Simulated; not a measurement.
**HfO2 (P4_2/nmc): zone-centre modes under pressure**

Wanted: Grüneisen parameters and pressure coefficients of the modes of HfO2 (P4_2/nmc).

Program: an electronic-structure code. Level of theory: DFT LDA, scalar-relativistic, plane waves, PAW; PAW set soft_1. Results are calculated unless marked as measured.

Report form: the programs' logs are mostly left out.

### 1. The structure

Symmetry: P4_2/nmc, No. 137, tetragonal system. The conventional cell has a = 3.558 Å, b = 3.558 Å, c = 5.172 Å, α = 90.00°, β = 90.00°, γ = 90.00°. O has 4 Hf at 2.05 to 2.37 Å nearest. Hf has 8 O at 2.05 to 2.37 Å nearest. Farther neighbours and most contacts between anions are not listed.

### 2. Bringing the structure to rest

Harmonic phonons are second derivatives at a point where the forces vanish, and they are wanted at zero stress, so atoms and cell are relaxed first.

input.yaml

```yaml
crystal:
  lattice:
    - [3.55801933, 0.0, 0.0]
    - [0.0, 3.55801933, 0.0]
    - [0.0, 0.0, 5.17186121]
  atoms:
    - { symbol: O, position: [0.0, 0.5, 0.69720788] }
    - { symbol: O, position: [0.5, 0.0, 0.80279212] }
    - { symbol: O, position: [0.5, 0.0, 0.30279212] }
    - { symbol: O, position: [0.0, 0.5, 0.19720788] }
    - { symbol: Hf, position: [0.5, 0.5, 0.5] }
    - { symbol: Hf, position: [0.0, 0.0, 0.0] }
kpoints:
  mp_grid: { grid: [6, 6, 6] }
hamiltonian:
  xc: lda
  pseudopotentials: { kind: paw, paw: { folder: soft_1 }, xc_functional: pbe }
scf:
  occupations: { method: gaussian, width: 0.02 }
output:
  forces: true
  stress: true
  eigenvalues: true
relax:
  adjacent_minimum: "off"
  f_tol: 0.005
  max_steps: 80
  cell: { stress_tol: 0.05 }
```

The run is started by

```console
dft run input.yaml --threads 8 --pin off --max-ram 16384MiB --backend cpu --events-out ev --progress --plain --runs-dir out
```

The job ended after 9.8 s (8 threads of Arm Neoverse V2, shared host; peak memory 0.51 GiB; 67 s of CPU time).

Relaxation path:

```
step  energy less that of the first step (eV)  largest force component (eV/Å)  pressure (GPa)  volume (Å³)
   1                                   0.0000                          0.0217           -4.73        65.47
   2                                  -0.0279                          0.1136            1.27        63.87
   3                                  -0.0294                          0.0609            0.42        64.02
   4                                  -0.0308                          0.0340           -0.10        64.06
   5                                  -0.0323                          0.0033           -0.10        63.94
   6                                  -0.0325                          0.0002            0.00        63.91
  7*                                  -0.0264                          0.0006           -0.15        63.91
   8                                  -0.0266                          0.0000            0.00        63.86
  9*                                  -0.0264                          0.0000            0.00        63.86
```

Relaxation steps marked * repeat the geometry before them on a plane-wave basis chosen anew for their cell, so energy and pressure can jump there.

The run keeps the 16 symmetry operations that it works with, so distortions that break them were not tested.

```
conventional cell, symmetrised  before  after  change
                         a (Å)   3.558  3.537  -0.6 %
                         b (Å)   3.558  3.537  -0.6 %
                         c (Å)   5.172  5.103  -1.3 %
              volume (Å³/atom)   10.91  10.64  -2.5 %
```

The atoms that moved most (Å, as changes of fractional coordinates times the final cell):

```
atom     dx     dy      dz  length
  O2  0.000  0.000  -0.033   0.033
  O3  0.000  0.000  -0.033   0.033
  O4  0.000  0.000   0.033   0.033
  O1  0.000  0.000   0.033   0.033
```

A gap read on the k-mesh alone can miss the band edges.

This step gave:

* pressure: -0.004127 GPa
* gap on the k-mesh: 4.485 eV
* volume per atom: 10.64 Å³

In this step the volume went from 10.91 to 10.64 Å³/atom.

### 3. Tight relaxation

Phonons need small forces and stress, so the relaxation is finished with tight tolerances on 8×8×6 k points.

input.yaml, the sections that differ from step 2:

```yaml
crystal:
  lattice:
    - [3.5374523937, 0.0, 0.0]
    - [0.0, 3.5374523937, 0.0]
    - [0.0, 0.0, 5.1034253286]
  atoms:
    - { symbol: O, position: [0.0, 0.5, 0.7035955187] }
    - { symbol: O, position: [0.5, 0.0, 0.7964044813] }
    - { symbol: O, position: [0.5, 0.0, 0.2964044813] }
    - { symbol: O, position: [0.0, 0.5, 0.2035955187] }
    - { symbol: Hf, position: [0.5, 0.5, 0.5] }
    - { symbol: Hf, position: [0.0, 0.0, 0.0] }
kpoints:
  mp_grid: { grid: [8, 8, 6] }
scf:
  occupations: { method: fixed }
relax:
  adjacent_minimum: "off"
  f_tol: 0.001
  max_steps: 60
  cell: { stress_tol: 0.01 }
# hamiltonian, output: as in step 2
```

It took 3.8 s on 8 threads; peak memory 0.51 GiB; 27 s of CPU time.

Little changed from the start: no atom moved by 0.005 Å and no cell edge by 0.1 %.

This step gave:

```yaml
pressure: -0.005615 GPa
```

The largest force component left is 0.056 meV/Å and the pressure is -0.006 GPa, within the tolerances set. The cell now holds 10.64 Å³/atom.

### 4. Modes at rest

The modes at rest are the reference of the series, and the response to a field gives the dielectric tensor and the Born charges.

input.yaml, as its differences from that of step 3:

```diff
@@ -20,9 +20,7 @@
 output:
-  forces: true
-  stress: true
   eigenvalues: true
-relax:
-  adjacent_minimum: "off"
-  f_tol: 0.001
-  max_steps: 60
-  cell: { stress_tol: 0.01 }
+phonons:
+  method: dfpt
+  dielectric: true
+  rigid_motions: translations
+  raman: true
```

Wall time 4.5 min (8 threads); peak memory 3.2 GiB; 33 min of CPU time.

Numbers from this step:

* sum-rule residual before enforcement: 8.56e-5 eV/Å²
* miss of the charge sum rule: 5.05e-6 e
* point group: 4/mmm
* highest optical mode at the zone centre (no LO-TO term): 676.1 cm⁻¹
* lowest optical zone-centre mode: 102.4 cm⁻¹
* mean high-frequency dielectric constant: 5.214
* largest Born charge (third of the trace): 5.351 e
* mean static dielectric constant: 56.79
* top of the zone-centre spectrum with the field: 710.6 cm⁻¹

Without the LO-TO term. Patterns of degenerate modes are one choice out of their space. The modes at Γ (shares of kinetic energy by element, %):

```
mode  frequency (cm⁻¹)  symmetry  O %  Hf %
   1               0.0  acoustic   15    85
   2               0.0  acoustic   15    85
   3               0.0  acoustic   15    85
   4             102.4        Eu   91     9
   5             102.4        Eu   91     9
   6             104.6        Eg    2    98
   7             104.6        Eg    2    98
   8             232.5       B1g    3    97
   9             293.1       A1g  100     0
  10             323.0       A2u   85    15
  11             459.8        Eg  100     0
  12             459.8        Eg  100     0
  13             465.2        Eu   94     6
  14             465.2        Eu   94     6
  15             605.8       B1g   97     3
  16             669.9       B2u  100     0
  17             676.1        Eg   99     1
  18             676.1        Eg   99     1
```

Displacements in mode 5 (102.4 cm⁻¹), the largest set to 1:
```
O1   0.00  1.00  0.00
O2   0.00  1.00  0.00
O3  -0.01  0.04  0.00
O4  -0.01  0.04  0.00
Hf5  0.00 -0.09  0.00
Hf6  0.00 -0.09  0.00
```

Displacements in mode 13 (465.2 cm⁻¹), the largest set to 1:
```
O1   0.01 -0.12  0.00
O2   0.01 -0.12  0.00
O3   0.00  1.00  0.00
O4   0.00  1.00  0.00
Hf5  0.00 -0.08  0.00
Hf6  0.00 -0.08  0.00
```

Optical modes at the zone centre, without and with the macroscopic field of the longitudinal modes; each column is sorted by frequency, so a row need not hold one and the same mode. Modes with and without the field, by row:

```
rank among optical modes  no field (cm⁻¹)  q along (1, 0, 0) (cm⁻¹)  q along (0, 0, 1) (cm⁻¹)
                       1            102.4                     102.4                     102.4
                       2            102.4                     104.6                     102.4
                       3            104.6                     104.6                     104.6
                       4            104.6                     232.5                     104.6
                       5            232.5                     252.4                     232.5
                       6            293.1                     293.1                     293.1
                       7              323                       323                     459.8
                       8            459.8                     459.8                     459.8
                       9            459.8                     459.8                     465.2
                      10            465.2                     465.2                     465.2
                      11            465.2                     605.8                     605.8
                      12            605.8                     669.9                     620.4
                      13            669.9                     676.1                     669.9
                      14            676.1                     676.1                     676.1
                      15            676.1                     710.6                     676.1
```

Born charge (rows field, columns displacement) (e), principal values of the symmetric part by kind of site:

```
atom  atoms with these values    low  middle   high   mean
  O1                        4  -3.41   -2.46  -2.16  -2.68
 Hf5                        2   4.92    5.57   5.57   5.35
```

In full for O1:

```
-3.41  0.00  0.00
 0.00 -2.16  0.00
 0.00  0.00 -2.46
```

High-frequency dielectric tensor:

```
5.37 0.00 0.00
0.00 5.37 0.00
0.00 0.00 4.90
```

Static dielectric tensor (ions relaxed, fixed cell):

```
76.15  0.00  0.00
 0.00 76.15  0.00
 0.00  0.00 18.07
```

Transverse modes. Lines of the infrared spectrum (strongest = 100):

```
position (cm⁻¹)  label  relative intensity
            102     Eu                  60
            105     Eg                 0.0
            232    B1g                 0.0
            293    A1g                 0.0
            323    A2u                  60
            460     Eg                 0.0
            465     Eu                 100
            606    B1g                 0.0
            670    B2u                 0.0
            676     Eg                 0.0
```

Activity x (w_L - w)^4 (n + 1)/w, 532 nm, 300 K; modes without the macroscopic field alone. Raman lines, with heights relative to the strongest:

```
position (cm⁻¹)  label  relative intensity
            102     Eu                 0.0
            105     Eg                 6.5
            232    B1g                  12
            293    A1g                 100
            323    A2u                 0.0
            460     Eg                  15
            465     Eu                 0.0
            606    B1g                 9.0
            670    B2u                 0.0
            676     Eg                  26
```

Before it was imposed, the acoustic sum rule was missed by 8.6e-5 eV/Å² and the charge sum rule by 5.1e-6 e. Small misses are needed for a sound result but don't prove that mesh and cutoff are converged. The lowest optical mode is real, 102 cm⁻¹.

### 5. Relaxation of a member: 1.06 times the volume at rest

The cell is set to 1.06 times the volume at rest, and shape and atoms relax at that volume.

input.yaml, the sections that differ from step 4:

```yaml
crystal:
  lattice:
    - [3.5955744738, 0.0, 0.0]
    - [0.0, 3.5955744738, 0.0]
    - [0.0, 0.0, 5.2361521873]
  atoms:
    - { symbol: O, position: [0.0, 0.5, 0.6950411837] }
    - { symbol: O, position: [0.5, 0.0, 0.8049588163] }
    - { symbol: O, position: [0.5, 0.0, 0.3049588163] }
    - { symbol: O, position: [0.0, 0.5, 0.1950411837] }
    - { symbol: Hf, position: [0.5, 0.5, 0.5] }
    - { symbol: Hf, position: [0.0, 0.0, 0.0] }
output:
  forces: true
  stress: true
  eigenvalues: true
relax:
  adjacent_minimum: "off"
  f_tol: 0.001
  max_steps: 60
  cell: { stress_tol: 0.01, fix: [volume] }
# kpoints, hamiltonian, scf: as in step 4
# phonons: removed
```

Run time: 13 s. Hardware: 8 threads; peak memory 0.54 GiB.

The steps of the relaxation:

```
step  energy less that of the first step (eV)  largest force component (eV/Å)  pressure (GPa)  volume (Å³)
   1                                   0.0000                          0.1038          -11.97        67.69
   2                                  -0.0028                          0.0795          -11.54        67.69
   3                                  -0.0048                          0.0347          -10.41        67.69
   4                                  -0.0052                          0.0012          -10.65        67.69
   5                                  -0.0052                          0.0005          -10.65        67.69
  6*                                  -0.0052                          0.0005          -10.66        67.69
   7                                  -0.0052                          0.0001          -10.66        67.69
  8*                                  -0.0052                          0.0001          -10.66        67.69
```

Relaxation steps marked * repeat the geometry before them on a plane-wave basis chosen anew for their cell, so energy and pressure can jump there.

The run keeps the 16 symmetry operations that it works with, so distortions that break them were not tested.

```
conventional cell, symmetrised  before  after  change
                         a (Å)   3.596  3.589  -0.2 %
                         b (Å)   3.596  3.589  -0.2 %
                         c (Å)   5.236  5.255  +0.4 %
              volume (Å³/atom)   11.28  11.28  -0.0 %
```

The atoms that moved most (Å, as changes of fractional coordinates times the final cell):

```
atom     dx     dy      dz  length
  O2  0.000  0.000   0.022   0.022
  O1  0.000  0.000  -0.022   0.022
  O4  0.000  0.000  -0.022   0.022
  O3  0.000  0.000   0.022   0.022
```

The relaxed structure:

```xyz
6
Lattice="3.5890 0.0000 0.0000 0.0000 3.5890 0.0000 0.0000 0.0000 5.2554" Properties=species:S:1:pos:R:3 pbc="T T T"
O     0.0000    1.7945    3.6305
O     1.7945    0.0000    4.2526
O     1.7945    0.0000    1.6249
O     0.0000    1.7945    1.0028
Hf    1.7945    1.7945    2.6277
Hf    0.0000    0.0000    0.0000
```

This step gave:

```
pressure          : -10.66 GPa
gap on the k-mesh : 4.546 eV
volume per atom   : 11.28 Å³
```

The largest force component left is 0.061 meV/Å, at a pressure of -10.66 GPa.

### 6. Zone-centre modes of the member: 1.06 times the volume at rest

The zone-centre modes follow for 1.06 times the volume at rest, with the response to a field.

input.yaml, the sections that differ from step 5:

```yaml
crystal:
  lattice:
    - [3.5889868872, 0.0, 0.0]
    - [0.0, 3.5889868872, 0.0]
    - [0.0, 0.0, 5.2553917463]
  atoms:
    - { symbol: O, position: [0.0, 0.5, 0.6908059535] }
    - { symbol: O, position: [0.5, 0.0, 0.8091940465] }
    - { symbol: O, position: [0.5, 0.0, 0.3091940465] }
    - { symbol: O, position: [0.0, 0.5, 0.1908059535] }
    - { symbol: Hf, position: [0.5, 0.5, 0.5] }
    - { symbol: Hf, position: [0.0, 0.0, 0.0] }
output:
  eigenvalues: true
phonons:
  method: dfpt
  dielectric: true
  rigid_motions: translations
# kpoints, hamiltonian, scf: as in step 5
# relax: removed
```

The job ended after 1.7 min (8 threads; peak memory 2.6 GiB).

Numbers from this step:

| Item | Value |
| --- | --- |
| sum-rule residual before enforcement | 1.25e-4 eV/Å² |
| miss of the charge sum rule | 1.56e-5 e |
| highest optical mode at the zone centre (no LO-TO term) | 642.7 cm⁻¹ |
| lowest optical zone-centre mode | -33.72 cm⁻¹ |
| mean high-frequency dielectric constant | 5.145 |
| largest Born charge (third of the trace) | 5.272 e |
| top of the zone-centre spectrum with the field | 701.1 cm⁻¹ |

Without the LO-TO term. Patterns of degenerate modes are one choice out of their space. Modes at Γ, with each element's share of the kinetic energy (negative means imaginary):

```
mode  frequency (cm⁻¹)  symmetry  O %  Hf %
   1             -33.7        Eu   91     9
   2             -33.7        Eu   91     9
   3               0.0  acoustic   15    85
   4               0.0  acoustic   15    85
   5               0.0  acoustic   15    85
   6              87.7        Eg    3    97
   7              87.7        Eg    3    97
   8             201.0       B1g    5    95
   9             304.4       A2u   85    15
  10             317.6       A1g  100     0
  11             405.9        Eg   98     2
  12             405.9        Eg   98     2
  13             450.6        Eu   93     7
  14             450.6        Eu   93     7
  15             568.1       B1g   95     5
  16             616.2       B2u  100     0
  17             642.7        Eg   99     1
  18             642.7        Eg   99     1
```

Displacements in mode 1 (-33.7 cm⁻¹), the largest set to 1:
```
O1   0.00  1.00  0.00
O2   0.00  1.00  0.00
O3  -0.04  0.02  0.00
O4  -0.04  0.02  0.00
Hf5  0.00 -0.09  0.00
Hf6  0.00 -0.09  0.00
```

Displacements in mode 18 (642.7 cm⁻¹), the largest set to 1:
```
O1   0.00  0.04  0.00
O2   0.00 -0.04  0.00
O3   0.00  1.00  0.00
O4   0.00 -1.00  0.00
Hf5  0.00 -0.03  0.00
Hf6  0.00  0.03  0.00
```

Transverse modes; imaginary modes are left out. Lines of the infrared spectrum (strongest = 100):

```
position (cm⁻¹)  label  relative intensity
             88     Eg                 0.0
            201    B1g                 0.0
            304    A2u                  48
            318    A1g                 0.0
            406     Eg                 0.0
            451     Eu                 100
            568    B1g                 0.0
            616    B2u                 0.0
            643     Eg                 0.0
```

Without the LO-TO term the lowest optical mode is imaginary, 33.7i cm⁻¹, so the energy falls along it, and the highest lies at 642.7 cm⁻¹.

For the highest optical mode at the zone centre (no LO-TO term), step 4 gave 676 cm⁻¹; this run, with volume ratio 1.06, gives 643 cm⁻¹ (-5 %).

### 7. Relaxation of a member: 0.9 times the volume at rest

The cell is set to 0.9 times the volume at rest, and shape and atoms relax at that volume.

input.yaml, the sections that differ from step 6:

```yaml
crystal:
  lattice:
    - [3.4306491086, 0.0, 0.0]
    - [0.0, 3.4306491086, 0.0]
    - [0.0, 0.0, 4.8835190006]
  atoms:
    - { symbol: O, position: [0.0, 0.5, 0.7220623687] }
    - { symbol: O, position: [0.5, 0.0, 0.7779376313] }
    - { symbol: O, position: [0.5, 0.0, 0.2779376313] }
    - { symbol: O, position: [0.0, 0.5, 0.2220623687] }
    - { symbol: Hf, position: [0.5, 0.5, 0.5] }
    - { symbol: Hf, position: [0.0, 0.0, 0.0] }
output:
  forces: true
  stress: true
  eigenvalues: true
relax:
  adjacent_minimum: "off"
  f_tol: 0.001
  max_steps: 60
  cell: { stress_tol: 0.01, fix: [volume] }
# kpoints, hamiltonian, scf: as in step 6
# phonons: removed
```

It took 7.8 s on 8 threads; peak memory 0.51 GiB; 56 s of CPU time.

The steps of the relaxation:

```
step  energy less that of the first step (eV)  largest force component (eV/Å)  pressure (GPa)  volume (Å³)
   1                                   0.0000                          0.0727           31.13        57.48
   2                                  -0.0009                          0.0639           31.00        57.48
   3                                  -0.0035                          0.0014           30.27        57.48
   4                                  -0.0036                          0.0013           30.19        57.48
   5                                  -0.0037                          0.0002           30.20        57.48
  6*                                  -0.0036                          0.0003           30.21        57.48
```

Relaxation steps marked * repeat the geometry before them on a plane-wave basis chosen anew for their cell, so energy and pressure can jump there.

Forces are held to the 16 operations that the run works with; a distortion that breaks them can't arise in this run.

```
conventional cell, symmetrised  before  after  change
                         a (Å)   3.431  3.433  +0.1 %
                         b (Å)   3.431  3.433  +0.1 %
                         c (Å)   4.884  4.876  -0.2 %
              volume (Å³/atom)    9.58   9.58  -0.0 %
```

The atoms that moved most (Å, as changes of fractional coordinates times the final cell):

```
atom     dx     dy      dz  length
  O4  0.000  0.000   0.027   0.027
  O3  0.000  0.000  -0.027   0.027
  O2  0.000  0.000  -0.027   0.027
  O1  0.000  0.000   0.027   0.027
```

The relaxed structure:

```xyz
6
Lattice="3.4334 0.0000 0.0000 0.0000 3.4334 0.0000 0.0000 0.0000 4.8756" Properties=species:S:1:pos:R:3 pbc="T T T"
O     0.0000    1.7167    3.5473
O     1.7167    0.0000    3.7661
O     1.7167    0.0000    1.3283
O     0.0000    1.7167    1.1095
Hf    1.7167    1.7167    2.4378
Hf    0.0000    0.0000    0.0000
```

This step gave:

* pressure: 30.21 GPa
* gap on the k-mesh: 4.227 eV
* volume per atom: 9.579 Å³

The largest force component left is 0.32 meV/Å, at a pressure of 30.21 GPa.

[end of part 1 of 2]

[Logs are printed without paths, hosts, clocks, repeated set-up lines and the standing remarks that a program may print on its own settings, such as how far it seeks lower states.]

[Hosts, paths, dates, database ids (printed as entryN), source tags and the programs' standing remarks are cut or masked in the printed files.]
